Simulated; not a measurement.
**Sc on Hf(0001): change of the work function**

Aim: the work function of Hf(0001) at several coverages of Sc (bridge site), and the dipole that each adsorbate carries.

Program: an electronic-structure code. Level of theory: plane-wave DFT, RPBE, built-in PAW. Results are calculated unless marked as measured.

## Step 1: Starting point

The cell holds 4 atoms: 4 Hf. Its edges and angles: a = 3.200 Å, b = 3.200 Å, c = 25.594 Å, α = 90.0°, β = 90.0°, γ = 60.0°. Vacuum lies along c.

## Step 2: The clean slab

The bare slab comes first, as the zero from which every change is counted. The two lowest layers are held at bulk places and the upper ones relax. The dipole correction removes the false field that a one-sided slab makes across the periodic vacuum, so each face gets a flat vacuum level of its own.

File input.yaml:

```yaml
crystal:
  lattice:
    - [3.2, 0.0, 0.0]
    - [1.6, 2.7712812921, 0.0]
    - [0.0, 0.0, 25.5936]
  atoms:
    - { symbol: Hf, position: [0.6666666667, 0.6666666667, 0.3516504126] }
    - { symbol: Hf, position: [0.0, 0.0, 0.4505501375] }
    - { symbol: Hf, position: [0.6666666667, 0.6666666667, 0.5494498625] }
    - { symbol: Hf, position: [0.0, 0.0, 0.6483495874] }
kpoints:
  mp_grid: { grid: [11, 11, 1] }
hamiltonian:
  xc: rpbe
scf:
  occupations: { method: fermi_dirac, width: 0.1 }
  convergence: { dr2_threshold: 1.0e-08 }
efield:
  axis: 3
  dipole_correction: true
  ramp_position: 0.97
  ramp_width: 0.06
relax:
  f_tol: 0.02
  max_steps: 60
  constraints: [{ sites: [0, 1] }]
output:
  write_potential: true
  write_density: true
  volumetric_format: npy
```

Started as:

```bash
dft run input.yaml --threads 4 --pin off --max-ram 12288MiB --backend cpu --events-out ev --progress --plain --runs-dir out
```

Numbers of over 12 decimals in the logs are rounded to 6 here.

Output:

```text
Engine: dft, aarch64-unknown-linux-gnu
Pseudopotentials: kind: paw
Pseudopotential: Hf, paw, valence charge 26, recommended cutoff 420 eV (normal), Hf.paw
Functional definition: RPBE
  parameter kappa = 0.804
  parameter beta = 0.066725
  exchange = rpbe_x(kappa = kappa, mu = beta*pi^2/3)
  correlation = pbe_c(beta = beta)
Crystal: 4 atoms, lattice volume = 226.967 Å³
Basis set: ecut = 420 eV, 4501 PW (Γ), exchange–correlation on 48×48×360 points (8 copies of the dense FFT grid, shifted against one another)
Bands: 63, of which v1, the nominal top of the filled ones, is band 52 counted from 1 (51 counted from 0)
Symmetry: 6 space group operations
k-points: 16 of 121 (time reversal used)
Non-local potential: Hf, projectors of the file, l = 0: 3, l = 1: 2, l = 2: 2, l = 3: 3
PAW form: soft (Blöchl's): semilocal exchange-correlation on the pseudo side does not see the compensation charge
PAW frozen core: Hf, regenerated for the run's functional, and the local potential with it (the file was generated under x = pbe(κ = 0.804, μ = 0.219515), c = pbe(β = 0.066725))
PAW one-centre angular grid: Hf, 590 points (default); XC on 64 Gauss nodes
Initial density: superposition of atomic densities (neutral atoms: chi_scale 0, normalization atom), corrected by the library's trained network
Initial wavefunctions: pseudopotential atomic-orbital guess
Functional: x = rpbe, c = pbe(β = 0.066725)
SCF iter   1: F=—  HF=-62933.400564 eV  |F-HF|=—  |Δ(HF+E_count)|=         —  Δρ=6.83e-3  dr2=2.33e0  ethr=1.77e-3  p=0.000 e·Å  D=2.71e-14 V/Å  ΔV_dip=-0.00 eV  dr2_dipole=8.83e-8  V_vac-E_F(+/−)=4.37/4.37 eV  ⟨swp⟩=5.6  Hψ=3322  notcnv=0
efield: sawtooth ramp at fractional position 0.9700 (set: `efield.ramp_position`, or a place that a band, a saddle search or an elastic batch's reference lends), width 0.0600; the density the first Hamiltonian is built on has a dipole p = 0.000 e·Å; the dipole correction subtracts the counter field D = 2.71e-14 V/Å, which shifts the + side's vacuum level by -0.00 eV against the − side's; the planar-averaged density in the ramp window peaks in size at 2.6e-5 e/Å³
preconditioner: auto → LDOS  [metal: Δε(μ)=0.034 eV  Ē_g=17.142 eV  σ=0.100 eV  W_gap=0.08  n_scr=60 (ndim 8)  ℏωp=24.1 eV  f_vac=0.553  D(μ)=6.18/eV (n_scr^D=18)  β→1.0]
SCF iter   2: F=—  HF=-62933.343119 eV  |F-HF|=—  |Δ(HF+E_count)|=   5.74e-2  Δρ=2.18e-3  dr2=6.78e-2  ethr=1.77e-3  p=0.000 e·Å  D=1.35e-5 V/Å  ΔV_dip=-0.00 eV  dr2_dipole=2.07e-9  V_vac-E_F(+/−)=4.25/4.25 eV  ⟨swp⟩=2.0  Hψ=1290  notcnv=0  defer=5
SCF iter   3: F=—  HF=-62933.340447 eV  |F-HF|=—  |Δ(HF+E_count)|=   2.67e-3  Δρ=1.31e-3  dr2=1.76e-2  ethr=6.52e-5  p=0.000 e·Å  D=2.72e-6 V/Å  ΔV_dip=-0.00 eV  dr2_dipole=1.68e-7  V_vac-E_F(+/−)=4.28/4.28 eV  ⟨swp⟩=2.0  Hψ=1942  notcnv=0  defer=5
SCF iter   4: F=—  HF=-62933.338747 eV  |F-HF|=—  |Δ(HF+E_count)|=   1.70e-3  Δρ=3.16e-4  dr2=9.03e-4  ethr=1.69e-5  p=0.000 e·Å  D=2.79e-6 V/Å  ΔV_dip=-0.00 eV  dr2_dipole=8.44e-10  V_vac-E_F(+/−)=4.26/4.26 eV  ⟨swp⟩=2.2  Hψ=1681  notcnv=0  defer=5
SCF iter   5: F=—  HF=-62933.338883 eV  |F-HF|=—  |Δ(HF+E_count)|=   1.37e-4  Δρ=1.61e-4  dr2=5.84e-5  ethr=8.68e-7  p=0.000 e·Å  D=2.20e-6 V/Å  ΔV_dip=-0.00 eV  dr2_dipole=2.11e-10  V_vac-E_F(+/−)=4.26/4.26 eV  ⟨swp⟩=2.1  Hψ=1786  notcnv=0  defer=5
SCF iter   6: F=—  HF=-62933.338935 eV  |F-HF|=—  |Δ(HF+E_count)|=   5.19e-5  Δρ=6.38e-5  dr2=1.16e-5  ethr=5.62e-8  p=0.000 e·Å  D=1.50e-6 V/Å  ΔV_dip=-0.00 eV  dr2_dipole=2.62e-11  V_vac-E_F(+/−)=4.26/4.26 eV  ⟨swp⟩=2.1  Hψ=1852  notcnv=0  defer=5
SCF iter   7: F=—  HF=-62933.338974 eV  |F-HF|=—  |Δ(HF+E_count)|=   3.89e-5  Δρ=2.19e-5  dr2=1.20e-6  ethr=1.12e-8  p=0.000 e·Å  D=7.96e-7 V/Å  ΔV_dip=-0.00 eV  dr2_dipole=1.66e-10  V_vac-E_F(+/−)=4.26/4.26 eV  ⟨swp⟩=2.3  Hψ=1659  notcnv=0  defer=5
SCF iter   8: F=—  HF=-62933.338837 eV  |F-HF|=—  |Δ(HF+E_count)|=   1.37e-4  Δρ=7.18e-6  dr2=1.27e-7  ethr=1.16e-9  p=0.000 e·Å  D=4.19e-7 V/Å  ΔV_dip=-0.00 eV  dr2_dipole=6.57e-11  V_vac-E_F(+/−)=4.26/4.26 eV  ⟨swp⟩=2.4  Hψ=1736  notcnv=0  defer=5
SCF iter   9: F=—  HF=-62933.338837 eV  |F-HF|=—  |Δ(HF+E_count)|=   4.11e-7  Δρ=2.41e-6  dr2=1.87e-8  ethr=1.22e-10  p=0.000 e·Å  D=2.33e-7 V/Å  ΔV_dip=-0.00 eV  dr2_dipole=2.01e-11  V_vac-E_F(+/−)=4.26/4.26 eV  ⟨swp⟩=2.8  Hψ=1769  notcnv=0  defer=5
SCF iter  10: F=-62933.338837 eV  HF=-62933.338837 eV  |F-HF|=7.61e-9  |Δ(HF+E_count)|=   6.75e-8  Δρ=1.18e-6  dr2=8.90e-9  ethr=9.62e-12  p=0.000 e·Å  D=1.14e-7 V/Å  ΔV_dip=-0.00 eV  dr2_dipole=3.22e-11  V_vac-E_F(+/−)=4.26/4.26 eV  ⟨swp⟩=10.2  Hψ=8100  notcnv=0
SCF 1 converged in 10 iterations: F = -62933.338837 eV  dr2 = 8.90e-9
  greatest PAW one-centre occupation: 0.999 electrons in one spin orbital (limit 2), on the Hf atom at site 3 (counted from 0), in its partial waves of l = 0
relax step   1: F+E_penalty+E_count = -62933.33883744 eV  Δ(F+E_penalty+E_count) = +0.000e0 eV  max|allowed force component| = 8.326e-1 eV/Å  Δτ_max = 0.0000 Å  (10 SCF iters, accepted)
Initial density: handed on by an earlier stage of this run
Initial wavefunctions: those handed on with the density
SCF iter   1: F=—  HF=-62933.509122 eV  |F-HF|=—  |Δ(HF+E_count)|=         —  Δρ=9.27e-3  dr2=3.82e0  ethr=3.10e-3  p=0.000 e·Å  D=1.12e-7 V/Å  ΔV_dip=-0.00 eV  dr2_dipole=8.40e-1  V_vac-E_F(+/−)=4.26/4.26 eV  ⟨swp⟩=3.7  Hψ=2014  notcnv=0  defer=5
efield: sawtooth ramp at fractional position 0.9700 (set: `efield.ramp_position`, or a place that a band, a saddle search or an elastic batch's reference lends), width 0.0600; the density the first Hamiltonian is built on has a dipole p = 0.000 e·Å; the dipole correction subtracts the counter field D = 1.12e-7 V/Å, which shifts the + side's vacuum level by -0.00 eV against the − side's; the planar-averaged density in the ramp window peaks in size at 2.0e-7 e/Å³
preconditioner: auto → LDOS  [metal: Δε(μ)=0.034 eV  Ē_g=17.103 eV  σ=0.100 eV  W_gap=0.08  n_scr=60 (ndim 8)  ℏωp=24.1 eV  f_vac=0.551  D(μ)=5.35/eV (n_scr^D=16)  β→1.0]
SCF iter   2: F=—  HF=-62933.398150 eV  |F-HF|=—  |Δ(HF+E_count)|=   1.11e-1  Δρ=5.07e-3  dr2=3.97e-1  ethr=3.10e-3  p=0.003 e·Å  D=2.29e-3 V/Å  ΔV_dip=-0.06 eV  dr2_dipole=2.22e-2  V_vac-E_F(+/−)=4.20/4.26 eV  ⟨swp⟩=2.2  Hψ=1314  notcnv=0  defer=8
SCF iter   3: F=—  HF=-62933.381276 eV  |F-HF|=—  |Δ(HF+E_count)|=   1.69e-2  Δρ=2.14e-3  dr2=2.64e-2  ethr=3.82e-4  p=0.002 e·Å  D=1.65e-3 V/Å  ΔV_dip=-0.04 eV  dr2_dipole=3.58e-5  V_vac-E_F(+/−)=4.22/4.27 eV  ⟨swp⟩=2.6  Hψ=1826  notcnv=0  defer=8
[...]
SCF iter   4: F=—  HF=-62933.397960 eV  |F-HF|=—  |Δ(HF+E_count)|=   7.75e-4  Δρ=2.31e-4  dr2=3.78e-4  ethr=3.99e-6  p=0.002 e·Å  D=1.25e-3 V/Å  ΔV_dip=-0.03 eV  dr2_dipole=1.43e-4  V_vac-E_F(+/−)=4.24/4.27 eV  ⟨swp⟩=2.0  Hψ=1756  notcnv=0  defer=8
SCF iter   5: F=—  HF=-62933.398004 eV  |F-HF|=—  |Δ(HF+E_count)|=   4.40e-5  Δρ=1.05e-4  dr2=3.71e-5  ethr=3.64e-7  p=0.001 e·Å  D=1.10e-3 V/Å  ΔV_dip=-0.03 eV  dr2_dipole=5.90e-6  V_vac-E_F(+/−)=4.24/4.27 eV  ⟨swp⟩=2.0  Hψ=1485  notcnv=0  defer=8
SCF iter   6: F=—  HF=-62933.398064 eV  |F-HF|=—  |Δ(HF+E_count)|=   5.95e-5  Δρ=2.76e-5  dr2=2.65e-6  ethr=3.57e-8  p=0.001 e·Å  D=1.04e-3 V/Å  ΔV_dip=-0.03 eV  dr2_dipole=2.88e-7  V_vac-E_F(+/−)=4.24/4.27 eV  ⟨swp⟩=2.1  Hψ=1857  notcnv=0  defer=8
SCF iter   7: F=—  HF=-62933.397936 eV  |F-HF|=—  |Δ(HF+E_count)|=   1.27e-4  Δρ=1.30e-5  dr2=8.36e-7  ethr=2.54e-9  p=0.001 e·Å  D=1.05e-3 V/Å  ΔV_dip=-0.03 eV  dr2_dipole=2.28e-7  V_vac-E_F(+/−)=4.24/4.27 eV  ⟨swp⟩=3.0  Hψ=2003  notcnv=0  defer=8
SCF iter   8: F=—  HF=-62933.397937 eV  |F-HF|=—  |Δ(HF+E_count)|=   5.63e-7  Δρ=5.95e-6  dr2=3.50e-7  ethr=8.04e-10  p=0.001 e·Å  D=1.08e-3 V/Å  ΔV_dip=-0.03 eV  dr2_dipole=1.62e-7  V_vac-E_F(+/−)=4.24/4.27 eV  ⟨swp⟩=2.6  Hψ=1555  notcnv=0  defer=8
SCF iter   9: F=—  HF=-62933.397937 eV  |F-HF|=—  |Δ(HF+E_count)|=   4.95e-8  Δρ=1.69e-6  dr2=1.77e-8  ethr=3.37e-10  p=0.001 e·Å  D=1.10e-3 V/Å  ΔV_dip=-0.03 eV  dr2_dipole=6.19e-15  V_vac-E_F(+/−)=4.24/4.27 eV  ⟨swp⟩=2.7  Hψ=1837  notcnv=0  defer=8
SCF iter  10: F=-62933.397937 eV  HF=-62933.397937 eV  |F-HF|=4.32e-9  |Δ(HF+E_count)|=   5.54e-9  Δρ=7.98e-7  dr2=7.98e-9  ethr=9.62e-12  p=0.001 e·Å  D=1.11e-3 V/Å  ΔV_dip=-0.03 eV  dr2_dipole=7.83e-10  V_vac-E_F(+/−)=4.24/4.27 eV  ⟨swp⟩=10.3  Hψ=8040  notcnv=0
SCF 3 converged in 10 iterations: F = -62933.397937 eV  dr2 = 7.98e-9
relax step   3: F+E_penalty+E_count = -62933.39793674 eV  Δ(F+E_penalty+E_count) = -2.153e-2 eV  max|allowed force component| = 8.780e-2 eV/Å  Δτ_max = 0.0643 Å  (10 SCF iters, accepted)
SCF iter   1: F=—  HF=-62933.399286 eV  |F-HF|=—  |Δ(HF+E_count)|=         —  Δρ=6.44e-4  dr2=9.33e-3  ethr=1.10e-4  p=0.001 e·Å  D=1.11e-3 V/Å  ΔV_dip=-0.03 eV  dr2_dipole=6.38e-4  V_vac-E_F(+/−)=4.24/4.27 eV  ⟨swp⟩=2.1  Hψ=1493  notcnv=0  defer=8
efield: sawtooth ramp at fractional position 0.9700 (set: `efield.ramp_position`, or a place that a band, a saddle search or an elastic batch's reference lends), width 0.0600; the density the first Hamiltonian is built on has a dipole p = 0.001 e·Å; the dipole correction subtracts the counter field D = 1.11e-3 V/Å, which shifts the + side's vacuum level by -0.03 eV against the − side's; the planar-averaged density in the ramp window peaks in size at 1.8e-7 e/Å³
preconditioner: auto → LDOS  [metal: Δε(μ)=0.065 eV  Ē_g=17.093 eV  σ=0.100 eV  W_gap=0.16  n_scr=60 (ndim 8)  ℏωp=24.1 eV  f_vac=0.550  D(μ)=5.65/eV (n_scr^D=16)  β→1.0]
SCF iter   2: F=—  HF=-62933.398899 eV  |F-HF|=—  |Δ(HF+E_count)|=   3.87e-4  Δρ=3.36e-4  dr2=1.44e-3  ethr=8.97e-6  p=0.002 e·Å  D=1.84e-3 V/Å  ΔV_dip=-0.05 eV  dr2_dipole=1.80e-5  V_vac-E_F(+/−)=4.22/4.27 eV  ⟨swp⟩=2.0  Hψ=1260  notcnv=0  defer=8
SCF iter   3: F=—  HF=-62933.398814 eV  |F-HF|=—  |Δ(HF+E_count)|=   8.55e-5  Δρ=1.50e-4  dr2=1.29e-4  ethr=1.38e-6  p=0.002 e·Å  D=1.50e-3 V/Å  ΔV_dip=-0.04 eV  dr2_dipole=2.62e-6  V_vac-E_F(+/−)=4.23/4.27 eV  ⟨swp⟩=2.0  Hψ=1759  notcnv=0  defer=8
SCF iter   4: F=—  HF=-62933.398791 eV  |F-HF|=—  |Δ(HF+E_count)|=   2.23e-5  Δρ=4.46e-5  dr2=1.34e-5  ethr=1.24e-7  p=0.002 e·Å  D=1.51e-3 V/Å  ΔV_dip=-0.04 eV  dr2_dipole=2.16e-6  V_vac-E_F(+/−)=4.23/4.27 eV  ⟨swp⟩=2.0  Hψ=1766  notcnv=0  defer=8
SCF iter   5: F=—  HF=-62933.398865 eV  |F-HF|=—  |Δ(HF+E_count)|=   7.33e-5  Δρ=1.59e-5  dr2=1.49e-6  ethr=1.28e-8  p=0.002 e·Å  D=1.47e-3 V/Å  ΔV_dip=-0.04 eV  dr2_dipole=4.79e-7  V_vac-E_F(+/−)=4.23/4.27 eV  ⟨swp⟩=2.0  Hψ=1501  notcnv=0  defer=8
SCF iter   6: F=—  HF=-62933.398729 eV  |F-HF|=—  |Δ(HF+E_count)|=   1.36e-4  Δρ=5.85e-6  dr2=1.94e-7  ethr=1.43e-9  p=0.002 e·Å  D=1.44e-3 V/Å  ΔV_dip=-0.04 eV  dr2_dipole=3.86e-10  V_vac-E_F(+/−)=4.23/4.27 eV  ⟨swp⟩=2.0  Hψ=1748  notcnv=0  defer=8
SCF iter   7: F=—  HF=-62933.398729 eV  |F-HF|=—  |Δ(HF+E_count)|=   1.45e-7  Δρ=2.31e-6  dr2=5.54e-8  ethr=1.86e-10  p=0.002 e·Å  D=1.42e-3 V/Å  ΔV_dip=-0.04 eV  dr2_dipole=2.06e-9  V_vac-E_F(+/−)=4.23/4.27 eV  ⟨swp⟩=2.2  Hψ=1500  notcnv=0  defer=8
SCF iter   8: F=-62933.398729 eV  HF=-62933.398729 eV  |F-HF|=2.89e-9  |Δ(HF+E_count)|=   1.26e-8  Δρ=1.19e-6  dr2=7.86e-9  ethr=9.62e-12  p=0.002 e·Å  D=1.40e-3 V/Å  ΔV_dip=-0.04 eV  dr2_dipole=8.10e-10  V_vac-E_F(+/−)=4.23/4.27 eV  ⟨swp⟩=8.8  Hψ=8395  notcnv=0
SCF 4 converged in 8 iterations: F = -62933.398729 eV  dr2 = 7.86e-9
relax step   4: F+E_penalty+E_count = -62933.39872868 eV  Δ(F+E_penalty+E_count) = -7.919e-4 eV  max|allowed force component| = 8.664e-3 eV/Å  Δτ_max = 0.0175 Å  (8 SCF iters, accepted)
NSCF: frozen V_eff on 16 k-points
the band table was solved once a step of the walk had ended and its energy, with any forces and stress, was formed, with the checks that follow a solve (4553 applications of the Hamiltonian). They found nothing against the state; the energy, forces and stress were not computed again (output.eigenvalues in the input reference)
SCF converged after 8 iterations
Free energy (F): -62933.398729 eV
Harris-Foulkes:  -62933.398729 eV  (|F-HF|=2.89e-9)
Internal energy: -62933.212490 eV  (E = F + TS)
E sigma→0 (E₀):  -62933.305610 eV
Entropy (-TS):   -0.186238 eV (-46.560 meV/atom)
Fermi energy:    5.435216 eV
Dipole field:    D = 0.001364 V/Å  (p = 0.001711 e·Å, saw-weighted, corrected)
Work function:   Φ+ = 4.2339 eV   Φ− = 4.2689 eV
Levels:          The Fermi level and band energies are counted from a zero that moves with the ramp; work functions are not
--- Per-component energies (eV) ---
  E_band       = -1368.249916
  E_kinetic    = 1691.752553
  E_local      = -195603.004451  (includes V_loc(G=0)·N_el)
  E_nonlocal   = -4984.527145
  E_hartree    = 96446.456595
  E_xc         = -1199.253436
  E_vxc        = -1060.060126  (∫ρ·V_xc dr)
  E_paw        = -27758.291702  (= ΣΔE_a)
  E_vpaw       = 5694.673860  (= ΣTr[D̂ρ^β])
  E_aug_tail   = -0.000005  (compensation charges beyond the density's cutoff)
  E_efield     = 0.000001  (sawtooth field / dipole correction)
  E_vefield    = -0.006955  (∫n·V_field dr)
  E_ewald      = 68474.399007
  E_core_change = -0.743907  (= ΣΔE_core)
  E_smearing   = -0.186238  (= −TS)
  E_closure    = 0.000000  (closes the sum)
  Σ components = -62933.398729   (vs F -62933.398729, Δ=0.00e0)
--- Forces (eV/Å), atoms counted from 1 ---
  atom   1  Hf     0.00000000     0.00000000     0.52393338
  atom   2  Hf    -0.00000000    -0.00000000    -0.51701611
  atom   3  Hf    -0.00000000     0.00000000     0.00172859
  atom   4  Hf    -0.00000000    -0.00000000    -0.00866382
  max |Σ_I F_I| component: 1.80e-5 eV/Å
--- Band table (eV; the first three rows and the last of 16) ---
  k-point 0: bands = [... 48 lower, 5.1541, 5.4634, 5.7768, 6.1498, 6.5721, 6.5721, 6.6638, 6.6638, ... 7 higher]
  k-point 1: bands = [... 48 lower, 5.0541, 5.3905, 5.6277, 6.0549, 6.3058, 6.3319, 6.6789, 6.7610, ... 7 higher]
  k-point 2: bands = [... 48 lower, 4.7133, 5.0466, 5.2306, 5.6300, 5.7707, 6.1024, 6.4571, 6.7103, ... 7 higher]
  k-point 15: bands = [... 48 lower, 4.1071, 4.4431, 4.5183, 5.2235, 5.4053, 5.6757, 5.6887, 5.9072, ... 7 higher]
--- Relaxed structure (4 steps of the walk, 4 accepted, 0 SCFs on fresh bases) ---
  F+E_penalty+E_count = -62933.39872868 eV   max|allowed force component| = 8.664e-3 eV/Å
  atoms:
    - { symbol: Hf, position: [0.666667, 0.666667, 0.3516504126] }
    - { symbol: Hf, position: [0.0, 0.0, 0.4505501375] }
    - { symbol: Hf, position: [0.666667, 0.666667, 0.555632] }
    - { symbol: Hf, position: [0, 0, 0.649831] }
```

The job ended after 20 s (4 threads of Arm Neoverse V2, shared host; peak memory 0.68 GiB; 77 s of CPU time).

The steps of the relaxation:

| step | energy less that of the first step (eV) | largest force component (eV/Å) |
| --- | --- | --- |
| 1 | 0.0000 | 0.8326 |
| 2 | -0.0376 | 0.5872 |
| 3 | -0.0591 | 0.0878 |
| 4 | -0.0599 | 0.0087 |

The run keeps the 6 symmetry operations that it works with, so distortions that break them were not tested.

The atoms that moved most (Å):

```csv
atom,dx,dy,dz,length
Hf3,0.000,0.000,0.158,0.158
Hf4,0.000,0.000,0.038,0.038
```

The relaxed structure:

```xyz
4
Lattice="3.2000 0.0000 0.0000 1.6000 2.7713 0.0000 0.0000 0.0000 25.5936" Properties=species:S:1:pos:R:3
Hf    3.2000    1.8475    9.0000
Hf    0.0000    0.0000   11.5312
Hf    3.2000    1.8475   14.2206
Hf    0.0000    0.0000   16.6315
```

Numbers from this step:

```
energy at zero smearing        : -62933.3056 eV
work function, upper face      : 4.234 eV
work function, lower face      : 4.269 eV
dipole along the normal        : 0.001711 e·Å
step between the vacuum levels : -0.03492 eV
```

Running mean over 2.5312 Å of the planar mean; the ramp of the sawtooth is left out. Electron's electrostatic potential energy less the Fermi level against z:

z (Å), electron's electrostatic potential energy less the Fermi level (eV) and a bar from the least value:
```
      3.0       4.27 ##############################
      3.5       4.27 ##############################
      4.0       4.27 ##############################
      4.5       4.26 ##############################
      5.0       4.24 ##############################
      5.5       4.18 ##############################
      6.0       4.01 #############################
      6.5       3.53 ############################
      7.0       2.20 #########################
      7.5      -0.67 ##################
      8.0      -4.13 ##########
      8.5      -6.69 ###
      9.0      -7.49 #
      9.5      -7.49 #
     10.0      -7.38 ##
     10.5      -7.34 ##
     11.0      -7.35 ##
     11.5      -7.33 ##
     12.0      -7.07 ##
     12.5      -6.58 ####
     13.0      -6.48 ####
     13.5      -6.79 ###
     14.0      -7.25 ##
     14.5      -7.55 #
     15.0      -7.95 
     15.5      -8.09 
     16.0      -7.96 
     16.5      -7.66 #
     17.0      -7.04 ###
     17.5      -4.97 ########
     18.0      -1.60 ################
     18.5       1.57 #######################
     19.0       3.26 ############################
     19.5       3.89 #############################
     20.0       4.12 ##############################
     20.5       4.19 ##############################
     21.0       4.22 ##############################
     21.5       4.23 ##############################
     22.0       4.23 ##############################
     22.5       4.23 ##############################
```

The relaxation took 4 steps and lowered the energy by 0.060 eV; the largest force on the free atoms ends at 0.0087 eV/Å.

The work function of the upper face is 4.23 eV.

(Continued in part 2 of 6.)

[Logs are printed without paths, hosts, clocks, repeated set-up lines and the standing remarks that a program may print on its own settings, such as how far it seeks lower states.]

[Hosts, paths, dates, database ids (printed as entryN), source tags and the programs' standing remarks are cut or masked in the printed files.]

[Maps of the electrostatic potential energy from the program leave out the sawtooth potential of an applied field or a dipole correction, so their vacuum need not be flat; planar profiles and work functions include it.]
